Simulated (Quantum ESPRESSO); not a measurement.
# Energy and gap at +3 % biaxial strain: 1T-NiS2, 1 layer

How the rows were computed: Quantum ESPRESSO 7.5 driven by ASE, PBE, GBRV ultrasoft, ESM (bc1); atomic heights clamped; cell area 9.699 Å² at zero strain.

```tsv
strain (%)	energy (meV a cell)	gap on the mesh (eV)
−3	93.88	0.407
−1.5	23.62	0.522
0	0.00	0.620
+1.5	18.26	0.665
```

To predict: What are energy and gap at +3 %, and how stiff is the sheet?

**Fit.** About zero, E'' = (23.62 + 18.26 − 2 × 0.00)/1.5² = 18.61 meV per %² and E' = (18.26 − 23.62)/3 = −1.79 meV per %. With E = A K ε², where K = (C11 + C22)/2 + C12 (C11 + C12 for a hexagonal sheet), K = 18.61 × 10/(2 × 9.699) × 16.02 = 154 N/m. The parabola gives E(+3 %) = 0.00 + 3 × (−1.79) + 4.5 × 18.61 = 78.4 meV. Continuing the last slope, the gap is 2 × 0.665 − 0.620 = 0.710 eV.

What the calculation gave: E = 73.4 meV and the gap 0.690 eV. The parabola misses by +5.0 meV, too high, since bonds soften under tension. The gap's line misses by +0.020 eV.

**Limits.** Clamped heights stiffen sheets with several planes. Semilocal gap, no spin-orbit coupling.

Measured cost: 3.4 min on 4 MPI ranks of Arm Neoverse V1, shared host (Quantum ESPRESSO, whole script of 5 runs, PBE, NiS2, k-mesh 12×12×1, cutoff 40 Ry).

[Logs are printed without paths, hosts, clocks, repeated set-up lines and the standing remarks that a program may print on its own settings, such as how far it seeks lower states.]
